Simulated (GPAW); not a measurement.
```
O/Ag(111) in an electric field
1.0
     2.89207    0.00000    0.00000
     1.44603    2.50460    0.00000
     0.00000    0.00000   26.62067
Ag O
4 1
Direct
  0.00000 0.00000 0.33808
  0.33333 0.33333 0.42679
  0.71893 0.56214 0.51783
  0.07009 0.85981 0.60759
  0.40718 0.18563 0.65706
# method: GPAW, PAW setups; slab in vacuum (and 2 further levels or steps)
# program: GPAW 26.7.0
# settings of one run: mode pw, cutoff 500 eV, PBE, k mesh (12, 12), fermi-dirac smearing, smearing width 0.1 eV, nbands 160, dipole on, probe 6.8 Å
# cost: 9 runs, 4.2 h in all on 1 thread of Arm Neoverse V1, shared host (the runs of this entry)
# notes: A step this large can push the bands of the two faces into overlap; where that closed the gap, the step is pinned by the semilocal gap, which is too small. The in-plane lattice was kept as typed, which isn’t the functional’s own and leaves some strain; spin-orbit coupling and temperature are left out.
# work function, upper and lower face: 8.317 and 4.453 eV
# dipole along the normal: -0.156 e Å
# induced dipole per field: 0.432 e Å per V/Å
# out-of-plane polarisability per area, α/(ε0 A): 10.8 Å
```

[Logs are printed without paths, hosts, clocks, repeated set-up lines and the standing remarks that a program may print on its own settings, such as how far it seeks lower states.]

[Hosts, paths, dates, database ids (printed as entryN), source tags and the programs' standing remarks are cut or masked in the printed files.]
